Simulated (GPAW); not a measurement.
```
! title: Work function of 1T-FeClI monolayer at several levels
! method: GPAW, PAW setups; slab in vacuum (and 2 further levels or steps)
! program: GPAW 26.7.0
! settings of one run: mode pw, cutoff 400 eV, PBE, k mesh (9, 9), fermi-dirac smearing, smearing width 0.05 eV, nbands 160, dipole on, probe 6.8 Å, vac 9 Å, collinear spin, starting moments 0 4 0 μB
! cost: 9 runs, 20 min in all on 1 thread of Arm Neoverse V2, shared host (the runs of this entry)
! notes: The relaxation of atoms and cell ran in a fully periodic cell without the dipole layer, so the atoms of this polar layer felt a small spurious field. One magnetic start was tried; another order may lie lower. The layer’s cell and atoms come from the relaxation; spin-orbit coupling and temperature are left out.
! work function, upper and lower face: 5.393 and 4.815 eV
! dipole along the normal: -0.0403 e Å
CELL_PARAMETERS angstrom
3.81762 0.00000 0.00000
-1.90881 3.30616 0.00000
0.00000 0.00000 20.97640
ATOMIC_POSITIONS crystal
I 0.66667 0.33333 0.42905
Fe 0.00000 0.00000 0.51125
Cl 0.33333 0.66667 0.57094
```

[Logs are printed without paths, hosts, clocks, repeated set-up lines and the standing remarks that a program may print on its own settings, such as how far it seeks lower states.]

[Hosts, paths, dates, database ids (printed as entryN), source tags and the programs' standing remarks are cut or masked in the printed files.]
